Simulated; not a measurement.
# Band gap of BaSrTi2O6 (perovskite [001] superlattice) (P4mm) from density functionals to GW

Aim: the gap of BaSrTi2O6 (perovskite [001] superlattice) (P4mm) at several levels of theory on one structure, with the time that each takes.

Program: an electronic-structure code. Level of theory: density functionals, hybrids and G0W0, plane waves, PAW. Results are calculated unless marked as measured.

The structure was built from a prototype and need not be the compound's stable phase.

### 1. The structure

Symmetry: P4mm, No. 99, tetragonal system. The conventional cell has a = 3.924 Å, b = 3.924 Å, c = 7.932 Å, α = 90.00°, β = 90.00°, γ = 90.00°. Nearest to Sr lie 12 O at 2.69 to 2.81 Å. O has 2 Ti at 1.84 to 2.05 Å and 4 Sr at 2.78 Å nearest. Nearest to Ti lie 6 O at 1.88 to 2.05 Å. O has 2 Ti at 1.97 Å and 2 Sr at 2.69 Å and 2 Ba at 2.88 Å nearest. Nearest to Ba lie 12 O at 2.78 to 2.88 Å. Nearest to O lie 2 Ti at 1.88 to 2.16 Å and 4 Ba at 2.78 Å. It derives from SrTiO3. Farther neighbours and most contacts between anions are not listed.

The structure was relaxed with PBEsol. The runs that relaxed it are not among those shown. Spin-orbit coupling is left out unless a step names it.

The logs state that the PAW files were generated under PBE.

### 2. PBEsol on the 6×6×4 mesh

Levels along a band path and on the mesh show where this functional puts the band edges.

This step: DFT, PBEsol, plane waves, PAW; PAW set soft_1.

input.yaml

```yaml
crystal:
  lattice:
    - [3.9242187103, 0.0, 0.0]
    - [0.0, 3.9242187103, 0.0]
    - [0.0, 0.0, 7.9315891153]
  atoms:
    - { symbol: Sr, position: [0.0, 0.0, 0.1282431578] }
    - { symbol: O, position: [0.5, 0.5, 0.1181215293] }
    - { symbol: Ti, position: [0.5, 0.5, 0.3763421795] }
    - { symbol: O, position: [0.5, 0.0, 0.3600198358] }
    - { symbol: O, position: [0.0, 0.5, 0.3600198358] }
    - { symbol: Ba, position: [0.0, 0.0, 0.6260799679] }
    - { symbol: O, position: [0.5, 0.5, 0.6139620411] }
    - { symbol: Ti, position: [0.5, 0.5, 0.886394246] }
    - { symbol: O, position: [0.5, 0.0, 0.8753886348] }
    - { symbol: O, position: [0.0, 0.5, 0.8753886348] }
kpoints:
  mp_grid: { grid: [6, 6, 4] }
  band_path:
    path:
      - [[0.0, 0.0, 0.0], [0.0, 0.5, 0.0], [0.5, 0.5, 0.0], [0.0, 0.0, 0.0], [0.0, 0.0, 0.5], [0.0, 0.5, 0.5], [0.5, 0.5, 0.5], [0.0, 0.0, 0.5]]
      - [[0.0, 0.5, 0.0], [0.0, 0.5, 0.5]]
      - [[0.5, 0.5, 0.0], [0.5, 0.5, 0.5]]
    npoints: 10
hamiltonian:
  xc: pbesol
  pseudopotentials: { kind: paw, paw: { folder: soft_1 }, xc_functional: pbe }
scf:
  occupations: { method: fermi_dirac, width: 0.02 }
  n_extra_bands: 7
output:
  eigenvalues: true
  forces: true
  stress: true
  write_density: true
  write_potential: true
  elf: true
  volumetric_format: npy
```

Launch:

```sh
> dft run input.yaml --threads 3 --pin off --max-ram 92160MiB --backend cuda --events-out ev --progress --plain --runs-dir out --devices 1 --max-vram 13GiB
```

Numbers of over 12 decimals in the logs are rounded to 6 here.

The program printed:

```text
scf.n_extra_bands = 7 over 40 filled bands (N_el = 80.0): the run solves 47 bands
GPUs: using 1 of 1 available (devices: 1).
Engine: dft, x86_64-unknown-linux-gnu
Pseudopotentials: kind: paw
Pseudopotential: Sr, paw, valence charge 10, recommended cutoff 420 eV (normal), soft_1/Sr.paw
Pseudopotential: O, paw, valence charge 6, recommended cutoff 420 eV (normal), soft_1/O.paw
Pseudopotential: Ti, paw, valence charge 12, recommended cutoff 420 eV (normal), soft_1/Ti.paw
Pseudopotential: Ba, paw, valence charge 10, recommended cutoff 420 eV (normal), soft_1/Ba.paw
Functional definition: PBEsol
  exchange = pbesol_x
  correlation = pbesol_c
device memory: the entry about to start is reckoned to put 2.3 GiB on a device that reports 38.7 GiB free (of which the cap on the GPU budget leaves the run 13.0 GiB)
GPU FFT provider: cuFFT
GPU libraries: cuBLAS 13.8.2, cuFFT 12.4.0, cuSOLVER 12.3.4
Crystal: 10 atoms, lattice volume = 122.142 Å³
Basis set: ecut = 420 eV, 2403 PW (Γ), exchange–correlation on 54×54×108 points (8 copies of the dense FFT grid, shifted against one another)
Bands: 47, of which v1, the nominal top of the filled ones, is band 40 counted from 1 (39 counted from 0)
Symmetry: 8 space group operations
Space group: P4mm (ITA 99), of the structure as read, at distance tolerance 5.0e-5 Å
k-points: 30 of 144 (time reversal used)
Non-local potential: Sr, projectors of the file, l = 0: 3, l = 1: 2, l = 2: 2
Non-local potential: O, projectors of the file, l = 0: 2, l = 1: 2, l = 2: 1
Non-local potential: Ti, projectors of the file, l = 0: 3, l = 1: 2, l = 2: 3, l = 3: 1
Non-local potential: Ba, projectors of the file, l = 0: 3, l = 1: 2, l = 2: 2, l = 3: 2
PAW form: soft (Blöchl's): semilocal exchange-correlation on the pseudo side does not see the compensation charge
PAW frozen core: Sr, regenerated for the run's functional, and the local potential with it (the file was generated under x = pbe(κ = 0.804, μ = 0.219515), c = pbe(β = 0.066725))
PAW frozen core: O, regenerated for the run's functional, and the local potential with it (the file was generated under x = pbe(κ = 0.804, μ = 0.219515), c = pbe(β = 0.066725))
PAW frozen core: Ti, regenerated for the run's functional, and the local potential with it (the file was generated under x = pbe(κ = 0.804, μ = 0.219515), c = pbe(β = 0.066725))
PAW frozen core: Ba, regenerated for the run's functional, and the local potential with it (the file was generated under x = pbe(κ = 0.804, μ = 0.219515), c = pbe(β = 0.066725))
PAW one-centre angular grid: Sr, 110 points (default); XC on 64 Gauss nodes
PAW one-centre angular grid: O, 110 points (default); XC on 64 Gauss nodes
PAW one-centre angular grid: Ti, 590 points (default); XC on 64 Gauss nodes
PAW one-centre angular grid: Ba, 194 points (default); XC on 64 Gauss nodes
Initial density: superposition of atomic densities (chi_scale 0.1, normalization cell, long waves kept (reshape's long-wave potential 0.08 eV rms))
Initial wavefunctions: pseudopotential atomic-orbital guess
GPU buffer pool allocated for 39366 grid points (all kernels)
GPU transforms: local potential and band sums: pruned to the plane-wave sphere, on 27×27×54
Functional: x = pbesol(κ = 0.804, μ = 0.123457), c = pbesol(β = 0.046)
SCF iter   1: F=—  HF=-17685.716187 eV  |F-HF|=—  |Δ(HF+E_count)|=         —  Δρ=5.48e-2  dr2=4.16e0  ethr=3.10e-3  ⟨swp⟩=11.4  Hψ=6888  notcnv=0
preconditioner: auto → Resta (q_TF=auto, 2.543 Å⁻¹)  ε∞=6.1  [insulator: Δε(μ)=2.061 eV  Ē_g=11.546 eV  σ=0.020 eV  W_gap=1.00  n_scr=38 (ndim 8)  ℏωp=26.0 eV  f_vac=0.000  D(μ)=0.00/eV (n_scr^D=0)  ε∞_Penn≈6.1]
SCF iter   2: F=—  HF=-17685.107440 eV  |F-HF|=—  |Δ(HF+E_count)|=   6.09e-1  Δρ=2.67e-2  dr2=1.31e0  ethr=3.10e-3  ⟨swp⟩=3.0  Hψ=2459  notcnv=0  defer=30
SCF iter   3: F=—  HF=-17684.914192 eV  |F-HF|=—  |Δ(HF+E_count)|=   1.93e-1  Δρ=8.56e-3  dr2=9.76e-2  ethr=1.64e-3  ⟨swp⟩=2.8  Hψ=2396  notcnv=0  defer=30
SCF iter   4: F=—  HF=-17684.900442 eV  |F-HF|=—  |Δ(HF+E_count)|=   1.38e-2  Δρ=2.48e-3  dr2=6.52e-3  ethr=1.22e-4  ⟨swp⟩=3.0  Hψ=2821  notcnv=0  defer=30
SCF iter   5: F=—  HF=-17684.901781 eV  |F-HF|=—  |Δ(HF+E_count)|=   1.34e-3  Δρ=4.21e-4  dr2=1.90e-4  ethr=8.15e-6  ⟨swp⟩=2.0  Hψ=2520  notcnv=0  defer=30
SCF iter   6: F=—  HF=-17684.901747 eV  |F-HF|=—  |Δ(HF+E_count)|=   3.39e-5  Δρ=1.86e-4  dr2=3.74e-5  ethr=2.37e-7  ⟨swp⟩=2.0  Hψ=2514  notcnv=0  defer=30
SCF iter   7: F=—  HF=-17684.901945 eV  |F-HF|=—  |Δ(HF+E_count)|=   1.97e-4  Δρ=5.33e-5  dr2=3.93e-6  ethr=4.68e-8  ⟨swp⟩=2.2  Hψ=2416  notcnv=0  defer=30
SCF iter   8: F=—  HF=-17684.901945 eV  |F-HF|=—  |Δ(HF+E_count)|=   6.34e-8  Δρ=1.42e-5  dr2=2.27e-7  ethr=4.92e-9  ⟨swp⟩=2.0  Hψ=2159  notcnv=0  defer=30
SCF iter   9: F=-17684.901945 eV  HF=-17684.901945 eV  |F-HF|=6.54e-9  |Δ(HF+E_count)|=  1.64e-10  Δρ=3.72e-6  dr2=1.50e-8  ethr=1.25e-10  ⟨swp⟩=18.4  Hψ=12650  notcnv=0
SCF 1 converged in 9 iterations: F = -17684.901945 eV  dr2 = 1.50e-8
[...]
device memory: the entry about to start is reckoned to put 2.0 GiB on a device that reports 30.3 GiB free (of which the cap on the GPU budget leaves the run 13.0 GiB)
NSCF: frozen V_eff on 93 k-points
SCF converged after 9 iterations
Free energy (F): -17684.901945 eV
Harris-Foulkes:  -17684.901945 eV  (|F-HF|=6.54e-9)
Internal energy: -17684.901945 eV  (E = F + TS)
E sigma→0 (E₀):  -17684.901945 eV
Fermi energy:    11.139094 eV
--- Per-component energies (eV) ---
  E_band       = -338.964509
  E_kinetic    = 1966.002948
  E_local      = -4621.493901  (includes V_loc(G=0)·N_el)
  E_nonlocal   = 761.650911
  E_hartree    = 1683.376357
  E_xc         = -1032.421719
  E_vxc        = -1127.840636  (∫ρ·V_xc dr)
  E_paw        = -10720.914865  (= ΣΔE_a)
  E_vpaw       = -684.039057  (= ΣTr[D̂ρ^β])
  E_aug_tail   = 0.004384  (compensation charges beyond the density's cutoff)
  E_ewald      = -5721.882341
  E_core_change = 0.776282  (= ΣΔE_core)
  E_smearing   = -0.000000  (= −TS)
  E_closure    = 0.000000  (closes the sum)
  Σ components = -17684.901945   (vs F -17684.901945, Δ=0.00e0)
--- Forces (eV/Å), atoms counted from 1 ---
  atom   1  Sr     0.00000000     0.00000000    -0.00004316
  atom   2  O      0.00000000     0.00000000     0.00173311
  atom   3  Ti     0.00000000     0.00000000     0.00142409
  atom   4  O     -0.00000000     0.00000000    -0.00445369
  atom   5  O      0.00000000     0.00000000    -0.00445369
  atom   6  Ba     0.00000000     0.00000000     0.00067887
  atom   7  O      0.00000000     0.00000000     0.00136887
  atom   8  Ti     0.00000000     0.00000000    -0.00156561
  atom   9  O     -0.00000000     0.00000000     0.00265014
  atom  10  O      0.00000000     0.00000000     0.00265014
  max |Σ_I F_I| component: 1.09e-5 eV/Å
--- Stress (GPa, compression-positive) ---
        0.004635       0.000000      -0.000000
        0.000000       0.004635       0.000000
       -0.000000       0.000000       0.001340
  P = ⅓ Tr σ = 0.0035 GPa (0.035 kbar)
--- Band table (eV; the first three rows and the last of 30) ---
  k-point 0: bands = [... 36 lower, 9.5035, 9.7843, 9.8209, 9.8209, 12.0618, 12.2173, 12.2972, 12.2972, ... 3 higher]
  k-point 1: bands = [... 36 lower, 9.5417, 9.5417, 9.7679, 9.7679, 12.0822, 12.1953, 12.5795, 12.5795, ... 3 higher]
  k-point 2: bands = [... 36 lower, 9.6196, 9.6196, 9.6756, 9.6756, 12.1190, 12.1567, 13.1303, 13.1303, ... 3 higher]
  k-point 29: bands = [... 36 lower, 9.6039, 9.6039, 10.1512, 10.1889, 14.2626, 14.2626, 14.3030, 14.3030, ... 3 higher]
```

Elapsed: 15 s, on 1 × NVIDIA H100 80GB HBM3 (shared by 6 runs) with 3 threads of AMD EPYC 7R13 (Zen 3), shared host; peak memory 1 GiB; 20 s of CPU time.

The column dr2 measures how far the density is from self-consistency, as an energy; F and HF (Harris–Foulkes) agree once it is small.

Numbers from this step:

| Property | Result |
| --- | --- |
| pressure | 0.003537 GPa |
| filled bands | 40 |
| gap | 1.856 eV |
| valence top at | M |
| conduction bottom at | Γ |
| least direct gap | 2.241 eV |

Over mesh and path the gap is 1.856 eV, from k = (0.500, 0.500, 0.000) to k = Γ. The least direct gap found is 2.241 eV, at k = Γ.

### 3. PBEsol+SOC on the 6×6×4 mesh

This run has two-component orbitals with spin-orbit coupling.

This step: DFT, PBEsol with spin-orbit coupling, plane waves, PAW; PAW set soft_1.

input.yaml, the sections that differ from step 2:

```yaml
kpoints:
  mp_grid: { grid: [6, 6, 4] }
  band_path:
    path:
      - [0.0, 0.0, 0.0]
      - [0.0, 0.5, 0.0]
      - [0.5, 0.5, 0.0]
      - [0.0, 0.0, 0.5]
      - [0.0, 0.5, 0.5]
      - [0.5, 0.5, 0.5]
    npoints: 1
hamiltonian:
  xc: pbesol
  pseudopotentials: { kind: paw_fr, paw: { folder: soft_1 }, xc_functional: pbe }
scf:
  occupations: { method: fixed }
  n_extra_bands: 14
magnetization:
  noncollinear: true
  spin_orbit: true
# crystal, output: as in step 2
```

The program printed:

```text
[...]
GPUs: using 1 of 1 available (devices: 1).
[...]
non-collinear run that drives no moment, with spin-orbit: no starting moment large enough to seed its density (crystal.atoms[].spin), no starting occupations that ask for one, no magnetisation constraint and no magnetic field, so the semilocal B_xc is pinned to zero
[...]
GPU FFT provider: cuFFT
GPU libraries: cuBLAS 13.8.2, cuFFT 12.4.0, cuSOLVER 12.3.4
Crystal: 10 atoms, lattice volume = 122.142 Å³
Basis set: ecut = 420 eV, 2403 PW (Γ), exchange–correlation on 54×54×108 points (8 copies of the dense FFT grid, shifted against one another)
Bands: 94, of which v1, the nominal top of the filled ones, is band 80 counted from 1 (79 counted from 0)
Symmetry: 8 space group operations + 8 with time reversal
[...]
k-points: 30 of 144 (time reversal used)
[...]
atom   6  Ba     0.00000000     0.00000000     0.00120124
  atom   7  O      0.00000000     0.00000000     0.00153649
  atom   8  Ti     0.00000000     0.00000000    -0.00107585
  atom   9  O     -0.00000000     0.00000000     0.00230839
  atom  10  O      0.00000000     0.00000000     0.00230839
  max |Σ_I F_I| component: 5.56e-5 eV/Å
--- Stress (GPa, compression-positive) ---
        0.004938       0.000000      -0.000000
        0.000000       0.004938       0.000000
        0.000000       0.000000       0.003289
  P = ⅓ Tr σ = 0.0044 GPa (0.044 kbar)
--- Band table (eV; the first three rows and the last of 30) ---
  k-point 0: bands = [... 76 lower, 9.8279, 9.8279, 9.8528, 9.8528, 12.0582, 12.0582, 12.2143, 12.2143, ... 10 higher]
  k-point 1: bands = [... 76 lower, 9.7381, 9.7381, 9.7983, 9.7983, 12.0790, 12.0790, 12.1922, 12.1922, ... 10 higher]
  k-point 2: bands = [... 76 lower, 9.6426, 9.6426, 9.7060, 9.7060, 12.1159, 12.1159, 12.1536, 12.1536, ... 10 higher]
  k-point 29: bands = [... 76 lower, 10.1481, 10.1481, 10.1858, 10.1858, 14.2545, 14.2545, 14.2642, 14.2642, ... 10 higher]
[key lines of the parts left out:]
SCF converged after 11 iterations
Magnetization: |M| = 0.0000 μB,  M = (+0.0000, +0.0000, +0.0000) μB
Free energy (F): -17690.311508 eV
Fermi energy:    10.203198 eV
```

Elapsed: 11 s, on 1 × NVIDIA H100 80GB HBM3 (shared by 6 runs) with 3 threads; peak memory 1.3 GiB; 17 s of CPU time.

This step gave:

```
pressure             : 0.004389 GPa
gap                  : 1.855 eV
valence top at       : M
conduction bottom at : Γ
least direct gap     : 2.205 eV
```

Over mesh and listed points the gap is 1.855 eV, from k = (0.500, 0.500, 0.000) to k = Γ. The least direct gap found is 2.205 eV, at k = Γ. PBEsol+SOC against PBEsol: 1.855 − 1.856 = −0.001 eV, with the same mesh, set of files (read in its fully relativistic form for the spin-orbit run) and cutoff, and both edges at the same k points. The spin-orbit run sees mesh and listed points alone, so its gap is an upper bound: the coupling can move an edge off these points, the more so as this crystal has no centre of inversion, and the change over the zone, its sign included where it is small, is not known.

### 4. HSE06 on the 4×4×2 mesh

HSE06 mixes in a quarter of exact exchange at short range.

This step: DFT, HSE06, plane waves, PAW; PAW set soft_1.

input.yaml: that of step 3 with these lines changed.

```diff
@@ -17,3 +17,3 @@
 kpoints:
-  mp_grid: { grid: [6, 6, 4] }
+  mp_grid: { grid: [4, 4, 2] }
   band_path:
@@ -28,17 +28,8 @@
 hamiltonian:
-  xc: pbesol
-  pseudopotentials: { kind: paw_fr, paw: { folder: soft_1 }, xc_functional: pbe }
+  xc: hse06
+  pseudopotentials: { kind: paw, paw: { folder: soft_1 } }
 scf:
   occupations: { method: fixed }
-  n_extra_bands: 14
-magnetization:
-  noncollinear: true
-  spin_orbit: true
+  n_extra_bands: 7
 output:
   eigenvalues: true
-  forces: true
-  stress: true
-  write_density: true
-  write_potential: true
-  elf: true
-  volumetric_format: npy
```

The program printed:

```text
[...]
GPUs: using 1 of 1 available (devices: 1).
[...]
davidson cushion auto → on  (no smearing: the cushion is to keep the highest requested band from converging to the state above it; pin scf.eigensolver.cushion to override)
[...]
GPU FFT provider: cuFFT
GPU libraries: cuBLAS 13.8.2, cuFFT 12.4.0, cuSOLVER 12.3.4
Crystal: 10 atoms, lattice volume = 122.142 Å³
Basis set: ecut = 420 eV, 2403 PW (Γ)
[...]
Fermi energy:    9.324136 eV
[...]
--- Band table (eV; the first three rows and the last of 12) ---
  k-point 0: bands = [... 36 lower, 8.5699, 8.8760, 8.9409, 8.9409, 12.6759, 12.8432, 12.8924, 12.8924, ... 3 higher]
  k-point 1: bands = [... 36 lower, 8.7065, 8.7065, 8.7709, 8.7709, 12.7427, 12.7724, 13.7812, 13.7812, ... 3 higher]
  k-point 2: bands = [... 36 lower, 7.9709, 8.5448, 8.6151, 8.6489, 12.9615, 13.7579, 13.7638, 13.8461, ... 3 higher]
  k-point 11: bands = [... 36 lower, 8.6991, 8.6991, 9.2725, 9.3054, 15.0573, 15.0573, 15.0991, 15.0991, ... 3 higher]
[key lines of the parts left out:]
Free energy (F): -17919.839841 eV
```

Wall time 19 s (1 × NVIDIA H100 80GB HBM3 (shared by 6 runs) with 3 threads); peak memory 1.4 GiB; 33 s of CPU time.

Numbers from this step:

```yaml
gap: 3.352 eV
valence_top_at: M
conduction_bottom_at: Γ
least_direct_gap: 3.735 eV
exact_exchange_fraction: 0.25
```

Over mesh and listed points the gap is 3.352 eV, from k = (0.500, 0.500, 0.000) to k = Γ. The least direct gap found is 3.735 eV, at k = Γ. HSE06 against PBEsol: 3.352 − 1.856 = +1.496 eV. The runs also differ in mesh (6×6×4 and 4×4×2), so how much of this comes from the functional alone is not known.

(Continued in part 2 of 2.)

[Paths, hosts, dates, memory and timing lines, banners, echoed tables and standing remarks are left out of the program output.]

[Logs are printed without paths, hosts, clocks, repeated set-up lines and the standing remarks that a program may print on its own settings, such as how far it seeks lower states.]

[Runs of the session that timed out or met a known fault of the program may be left out.]

[Cells called generated may have been cut or substituted from an entry of the Crystallography Open Database or the Materials Project.]

[Hosts, paths, dates, database ids (printed as entryN), source tags and the programs' standing remarks are cut or masked in the printed files.]

[Where an RPA ε∞ is given, it is that of the G0W0 mesh and is not shown converged in it. Names of k-points follow the symmetry that the program found, which can be lower than the space group named. Band edges on a path are those of the sampled points; other points can move an edge, and change direct to indirect where valleys lie close.]

[Hybrid gaps are those of their k-mesh and are not shown converged in it.]
